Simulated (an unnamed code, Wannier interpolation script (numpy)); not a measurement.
# 2H TaS2 monolayer: intrinsic spin Hall effect, part 2 of 2

Wanted: a Wannier model of 2H TaS2 monolayer with spin–orbit coupling and its spin Hall conductivity.

unnamed code; PBE, plane waves, spinors with spin–orbit coupling; Wannier interpolation.

So far. Step 5 (Topological invariants): With an odd number of electrons, Kramers partners tie the last filled band to the next, so the system conducts and no index is defined. Step 6 (Overlaps and projections): The run wrote the overlaps, projections and energies for the next step.

### Step 7. Berry-phase sums

Level of this step: Wannier interpolation of PBE plane-wave DFT on spinors with spin-orbit coupling, PAW potentials; rigid bands, intrinsic parts (Wannier interpolation script (numpy)).

Now the model is summed over the zone. Several meshes show the convergence; the finer ones use the symmetry of the state to skip equivalent points.

A script picks the subspace from the projections, lowers the spread by a short descent, and takes spin and orbital operators from the orthonormalised projections. Pairs of states closer than 0.02 eV are damped in the spin and orbital sums (the key broadening serves the optics alone). Meshes are rounded to multiples of the Wannier mesh, and the results are averaged over the point group, which imposes its zeros and equalities. The tops of the windows are set anew from the energies on the Wannier mesh. The cell holds 16.6 Å along the normal, vacuum included. Logs give S/cm of that cell; tables and results give the sheet's conductance, and components with a current or field along the normal have no meaning.

Input file berry.in:

```
seed = w
model = projections
fermi_energy = -0.27941
temperature = 100
threads = 4
electrons = 17
meshes = 55 55 1  120 120 1  180 180 1
reduce_mesh = true
outer_window = -14.43 11.82
frozen_window = -14.43 2.72
subspace_iterations = 15
spread_steps = 150
start = atomic
broadening = 0.1
plane = -0.5 -0.5 -0.0  1 0 0  0 1 0
plane_points = 61
node_window = 0.2
node_mesh = 14
bands_file = bands.tsv
path = 0 0 0  0.5 0 -0  0.33333333 0.33333333 -0  0 0 0
check_window = 1.5
```

The run is started by

```console
> python berry.py berry.in
```

The log of the run:

```text
Wannier interpolation of Berry-phase quantities

 bands 58, functions 28, k-points 25 (5 5 1), neighbours 8
 states in the outer window: 44 to 49; frozen: 18 to 20
 subspace: Omega_I = 36.9849 A^2 after 15 iterations; least singular value of the projections 3.29e-01; spread descent 150 steps; share on the trial orbitals 0.9823
 total spread 43.5768 A^2
   n      centre (A)                     spread (A^2)
   1   -0.0025    0.0930    8.2800     2.7025
   2    0.0014    0.0930    8.2800     2.7025
   3   -0.0003    0.0019    8.2807     2.0600
   4    0.0001    0.0019    8.2794     2.0605
   5    0.0004    0.0191    8.2800     1.6071
   6   -0.0002    0.0191    8.2800     1.6072
[...]
sums are averaged over 24 operations of the point group (12 with time reversal)
 Fermi level of the model for 17 electrons at 100 K: -0.2876 eV (-8 meV from the typed one)

 bands on the path within 1.5 eV of the Fermi level: miss against the run's own, r.m.s. 11.2 meV, largest 37 meV (332 levels)
 model ready after 4 s

 anomalous Hall conductivity at the Fermi level (S/cm)
   mesh            T = 0: yz          zx          xy    |  T: yz          zx          xy       seconds   points summed
   55   55    1          0.0         0.0         0.0  |         0.0         0.0         0.0       1.3      3025
  120  120    1          0.0         0.0         0.0  |         0.0         0.0         0.0       0.7      1525
  180  180    1          0.0         0.0         0.0  |         0.0         0.0         0.0       1.5      3175
 mesh 55 55 1: spin Hall z:xy x:yz y:zx     -48.2       0.4      -1.0; orbital     209.8      23.3      89.6; Nernst   0.000   0.000   0.000
 mesh 120 120 1: spin Hall z:xy x:yz y:zx     -46.4       0.7      -1.0; orbital     209.1      24.7      92.7; Nernst   0.000   0.000   0.000
 mesh 180 180 1: spin Hall z:xy x:yz y:zx     -46.4       0.7      -1.0; orbital     209.2      24.7      92.6; Nernst   0.000   0.000   0.000
 largest part removed by the averaging on the shifted mesh 55 55 1 (noise of model and mesh): ahc 0, shc 8, ohc 3

 at the Fermi level, T = 100 K: states below 17.000, density of states 2.779 /eV a cell
[...]
plasma energies xx yy zz (eV):    2.170    2.170    0.000
[...]
spin Hall conductivity ((hbar/e) S/cm); rows current, columns field
   x         0.0        0.0        0.0
             0.0        0.0        0.7
             0.0        1.0        0.0
   y         0.0        0.0       -0.7
             0.0        0.0        0.0
            -1.0        0.0        0.0
   z         0.0      -46.4        0.0
            46.4        0.0        0.0
             0.0        0.0        0.0
 orbital (atom-centred) Hall conductivity ((hbar/e) S/cm); rows current, columns field
   x         0.0        0.0        0.0
             0.0        0.0       24.7
             0.0      -92.6        0.0
   y         0.0        0.0      -24.7
             0.0        0.0        0.0
            92.6        0.0        0.0
   z         0.0      209.2        0.0
          -209.2        0.0        0.0
             0.0        0.0        0.0
[...]
curvature map on 61 x 61 points: largest |Omega| x y z (A^2)        0.2        0.2        3.3

 touching points of neighbouring bands within 0.2 eV: 0 found (0 s; the search isn't exhaustive)
    k (fractional)              lower band  E-EF (eV)  Chern number

 done after 10 s
```

The job ended after 11 s (4 threads of Intel Xeon Platinum 8488C (Sapphire Rapids), shared host; peak memory 0.14 GiB; 21 s of CPU time).

The model follows the run's bands within 1.5 eV of the Fermi energy to 11 meV r.m.s. and 37 meV at worst, inside the 50 and 400 meV that were set as limits.

Wannier model against the run's bands. Electronic bands along the path, in eV, zero at the Fermi level of the self-consistent run; # counts the bands kept:

```tsv
point	#9	#10	#11	#12	#13	#14	#15	#16
Γ	-1.41	-1.41	-1.26	-1.26	1.04	1.04	3.14	3.14
0.47 of the way	-1.89	-1.89	-1.22	-1.21	0.12	0.13	2.95	2.95
M	-1.58	-1.57	-1.31	-1.31	-0.24	-0.22	3.52	3.53
0.47 of the way	-2.49	-2.28	-1.57	-1.57	0.01	0.27	3.06	3.25
K	-2.76	-2.70	-1.78	-1.73	0.48	0.84	2.29	2.30
0.47 of the way	-2.21	-1.99	-1.12	-1.08	-0.19	-0.01	2.64	3.11
Γ	-1.41	-1.41	-1.26	-1.26	1.04	1.04	3.14	3.14
```

The same for DFT:

```tsv
point	#9	#10	#11	#12	#13	#14	#15	#16
Γ	-1.41	-1.41	-1.26	-1.26	1.04	1.04	3.13	3.13
M	-1.58	-1.58	-1.29	-1.29	-0.26	-0.26	3.48	3.48
K	-2.74	-2.68	-1.78	-1.74	0.50	0.85	2.30	2.31
Γ	-1.41	-1.41	-1.26	-1.26	1.04	1.04	3.13	3.13
```

On the meshes from coarse to fine the spin Hall component z:xy at 100 K reads -0.206, -0.198 and -0.198 (hbar/e) e²/h. The last step changes it by under 1 %, so at the Fermi energy the sum has settled for this model.

T = 100 K, mesh [180, 180, 1]. The spin Hall conductivity, z:xy by shift of the Fermi energy, zero at the neutral filling:

```tsv
shift of the Fermi energy (eV)	spin Hall conductivity, z:xy ((hbar/e) e²/h)
-1.50	-0.04
-1.40	0.307
-1.30	0.998
-1.20	0.574
-1.10	0.197
-1.00	0.011
-0.90	0.006
-0.80	0.006
-0.65	0.006
-0.55	0.006
-0.45	0.006
-0.35	-0.02
-0.25	-0.115
-0.15	-0.21
-0.05	-0.225
0.00	-0.198
0.05	-0.186
0.15	-0.181
0.25	-0.183
0.35	-0.19
0.45	-0.2
0.55	-0.178
0.65	-0.128
0.80	-0.034
0.90	0.005
1.00	0.011
1.10	0.011
1.20	0.011
1.30	0.011
1.40	0.011
1.50	0.011
```

Sign(Ω) log10(1 + |Ω|/Å²), Ω along z of the filled states over k along [1.0, 0.0, 0.0] and k along [0.0, 1.0, 0.0].

Ten even steps from '0' (-0.579) to '9' (0.578), each cell a mean:
```
531333333344213685675333356676
864211233321124685650011102467
786432100000124677650011111056
688753210000124678662011111116
668876422222123678965201111105
657998654444444678996531111113
656977655444444456899654111106
669987555554444455678986643146
689997555555444555567998865665
888888645555554555666788777678
677666544455555445555666555566
334443333444455444445553333222
122222112333445544444453111111
333431100234444555444444200013
359753310023445555544444220043
398888543001345555555443210343
688888864300124555555543100143
598888897330123677777775321133
388888889633123578999987642114
348888889943223578999998765312
233788889943413578876667887531
323346666434413687666666667864
```
Columns: k along [1.0, 0.0, 0.0] from -0.5 to 0.5; rows upwards: k along [0.0, 1.0, 0.0] from -0.5 to 0.5.

### Step 8. A changed input

One choice of the model is changed to see whether the results hang on it: a narrow outer window.

Input file berry.in:

```
seed = w
model = projections
fermi_energy = -0.27941
temperature = 100
threads = 4
electrons = 17
meshes = 55 55 1  120 120 1
reduce_mesh = true
frozen_window = -14.43 2.72
subspace_iterations = 15
spread_steps = 150
start = atomic
broadening = 0.1
outer_window = -14.43 7.30
bands_file = bands.tsv
path = 0 0 0  0.5 0 -0  0.33333333 0.33333333 -0  0 0 0
check_window = 1.5
```

The run is started by

```console
> python berry.py berry.in
```

The log of the run:

```text
Wannier interpolation of Berry-phase quantities

 bands 58, functions 28, k-points 25 (5 5 1), neighbours 8
 states in the outer window: 28 to 34; frozen: 18 to 20
 subspace: Omega_I = 48.1959 A^2 after 13 iterations; least singular value of the projections 2.44e-03; spread descent 150 steps; share on the trial orbitals 0.9911
 total spread 72.5311 A^2
   n      centre (A)                     spread (A^2)
   1    0.0020   -0.0011    8.2800     8.6981
   2    0.0003   -0.0004    8.2800     8.6957
   3    0.0000    0.0000    8.2800     1.8426
   4    0.0000    0.0000    8.2800     1.8426
   5    0.0000    0.0076    8.2800     2.0197
   6    0.0000    0.0076    8.2800     2.0197
[...]
sums are averaged over 24 operations of the point group (12 with time reversal)
 Fermi level of the model for 17 electrons at 100 K: -0.2702 eV (+9 meV from the typed one)

 bands on the path within 1.5 eV of the Fermi level: miss against the run's own, r.m.s. 25.8 meV, largest 100 meV (332 levels)
 model ready after 5 s

 anomalous Hall conductivity at the Fermi level (S/cm)
   mesh            T = 0: yz          zx          xy    |  T: yz          zx          xy       seconds   points summed
   55   55    1          0.0         0.0         0.0  |         0.0         0.0         0.0       1.8      3025
  120  120    1          0.0         0.0         0.0  |         0.0         0.0         0.0       1.2      1525
 mesh 55 55 1: spin Hall z:xy x:yz y:zx     -52.9       3.3       0.4; orbital     193.5       1.4     105.9; Nernst   0.000   0.000   0.000
 mesh 120 120 1: spin Hall z:xy x:yz y:zx     -53.2       3.3       0.5; orbital     193.6       1.4     105.8; Nernst   0.000   0.000   0.000
 largest part removed by the averaging on the shifted mesh 55 55 1 (noise of model and mesh): ahc 0, shc 0, ohc 0

 at the Fermi level, T = 100 K: states below 16.998, density of states 2.508 /eV a cell
[...]
plasma energies xx yy zz (eV):    2.241    2.241    0.000
[...]
spin Hall conductivity ((hbar/e) S/cm); rows current, columns field
   x         0.0        0.0        0.0
             0.0        0.0        3.3
             0.0       -0.5        0.0
   y         0.0        0.0       -3.3
             0.0        0.0        0.0
             0.5        0.0        0.0
   z         0.0      -53.2        0.0
            53.2        0.0        0.0
             0.0        0.0        0.0
 orbital (atom-centred) Hall conductivity ((hbar/e) S/cm); rows current, columns field
   x         0.0        0.0        0.0
             0.0        0.0        1.4
             0.0     -105.8        0.0
   y         0.0        0.0       -1.4
             0.0        0.0        0.0
           105.8        0.0        0.0
   z         0.0      193.6        0.0
          -193.6        0.0        0.0
             0.0        0.0        0.0
[...]
done after 8 s
```

The job ended after 9 s (4 threads; peak memory 0.11 GiB; 17 s of CPU time).

Read from the output:

| Property | Result |
| --- | --- |
| gauge-invariant spread | 48.20 Å² |
| miss along the path near the Fermi energy, r.m.s. | 0.0258 eV |
| miss along the path near the Fermi energy, largest | 0.1004 eV |
| total spread | 72.53 Å² |

On the same mesh the spin Hall value goes from -0.198 to -0.227 (hbar/e) e²/h, a change of 14 %.

### Step 9. A changed input

The frozen window is ended under the Fermi energy on purpose, to show what it protects.

berry.in, as its differences from that of step 8:

```diff
@@ -8,3 +8,3 @@
 reduce_mesh = true
-frozen_window = -14.43 2.72
+outer_window = -14.43 11.82
 subspace_iterations = 15
@@ -13,3 +13,3 @@
 broadening = 0.1
-outer_window = -14.43 7.30
+frozen_window = -14.43 -0.78
 bands_file = bands.tsv
```

The run is started by

```console
> python berry.py berry.in
```

The log of the run:

```text
Wannier interpolation of Berry-phase quantities

 bands 58, functions 28, k-points 25 (5 5 1), neighbours 8
 states in the outer window: 44 to 49; frozen: 16 to 16
 subspace: Omega_I = 35.9127 A^2 after 15 iterations; least singular value of the projections 3.30e-01; spread descent 150 steps; share on the trial orbitals 0.9859
 total spread 42.1577 A^2
   n      centre (A)                     spread (A^2)
   1    0.0000    0.0841    8.2800     2.8878
   2    0.0000    0.0841    8.2800     2.8878
   3    0.0000   -0.0032    8.2800     1.7062
   4    0.0000   -0.0032    8.2800     1.7062
   5    0.0000    0.0166    8.2800     1.5972
   6    0.0000    0.0166    8.2800     1.5972
[...]
sums are averaged over 24 operations of the point group (12 with time reversal)
 Fermi level of the model for 17 electrons at 100 K: -0.0871 eV (+192 meV from the typed one)

 bands on the path within 1.5 eV of the Fermi level: miss against the run's own, r.m.s. 177.2 meV, largest 473 meV (269 levels)
 model ready after 7 s

 anomalous Hall conductivity at the Fermi level (S/cm)
   mesh            T = 0: yz          zx          xy    |  T: yz          zx          xy       seconds   points summed
   55   55    1          0.0         0.0         0.0  |         0.0         0.0         0.0       1.5      3025
  120  120    1          0.0         0.0         0.0  |         0.0         0.0         0.0       1.3      1525
 mesh 55 55 1: spin Hall z:xy x:yz y:zx     -50.0      -2.4      -4.4; orbital     189.8      37.9     106.7; Nernst   0.000   0.000   0.000
 mesh 120 120 1: spin Hall z:xy x:yz y:zx     -48.8      -2.3      -4.5; orbital     189.0      39.2     107.8; Nernst   0.000   0.000   0.000
 largest part removed by the averaging on the shifted mesh 55 55 1 (noise of model and mesh): ahc 0, shc 0, ohc 1

 at the Fermi level, T = 100 K: states below 16.997, density of states 2.636 /eV a cell
[...]
plasma energies xx yy zz (eV):    2.120    2.120    0.000
[...]
spin Hall conductivity ((hbar/e) S/cm); rows current, columns field
   x         0.0        0.0        0.0
             0.0        0.0       -2.3
             0.0        4.5        0.0
   y         0.0        0.0        2.3
             0.0        0.0        0.0
            -4.5        0.0        0.0
   z         0.0      -48.8        0.0
            48.8        0.0        0.0
             0.0        0.0        0.0
 orbital (atom-centred) Hall conductivity ((hbar/e) S/cm); rows current, columns field
   x         0.0        0.0        0.0
             0.0        0.0       39.2
             0.0     -107.8        0.0
   y         0.0        0.0      -39.2
             0.0        0.0        0.0
           107.8        0.0        0.0
   z         0.0      189.0        0.0
          -189.0        0.0        0.0
             0.0        0.0        0.0
[...]
done after 9 s
```

It took 10 s on 4 threads; peak memory 0.11 GiB.

Read from the output:

```yaml
gauge_invariant_spread: 35.91 Å²
miss_along_the_path_near_the_fermi_energy_r_m_s: 0.1772 eV
miss_along_the_path_near_the_fermi_energy_largest: 0.4729 eV
total_spread: 42.16 Å²
```

The miss along the path goes from 11 to 177 meV r.m.s. This model isn't held to the run's states at the Fermi energy, so its sums don't count.

### Step 10. By hand

The log gives -46.4 (ħ/e) × S/cm for a cell 16.56 Å high. A sheet's conductance is that value times the height: -46.4 S/cm × 16.56×10⁻⁸ cm = -0.768×10⁻⁵ S. One quantum is e²/h = 3.874×10⁻⁵ S, so the sheet carries -0.198 (ħ/e) × e²/h, whatever the vacuum.

### Step 11. What came out

```
spin Hall conductivity z:xy (spin:current,field) at 100 K                       : -0.198 (hbar/e) e²/h
orbital Hall conductivity z:xy at 100 K, atom-centred L of all projected shells : 0.894 (hbar/e) e²/h
Wannier functions                                                               : 28, miss along the path 11 meV r.m.s. near the Fermi energy
```

What this shows: The spin Hall conductivity z:xy is -0.198 (hbar/e) e²/h. Within ±1.0 eV this spin Hall component is largest in size, about -0.23, with the Fermi energy shifted by -0.10 eV; away from zero shift the mesh wasn't checked. The curvature on the map reaches about 3.3 Å². Only the intrinsic part is computed; wherever there are carriers, scattering adds side-jump and skew parts of either sign.

[Logs and program files are shortened in this print: banners, set-up blocks, solver, clock and traceback lines can be left out without a mark of their own.]

[Logs are printed without paths, hosts, clocks, repeated set-up lines and the standing remarks that a program may print on its own settings, such as how far it seeks lower states.]

[Hosts, paths, dates, database ids (printed as entryN), source tags and the programs' standing remarks are cut or masked in the printed files.]

[Where a cell is said to come from a database of computed structures, the database is the Materials Project.]

[Lattice constants of own cells that a recipe calls measured were typed without a cited source.]
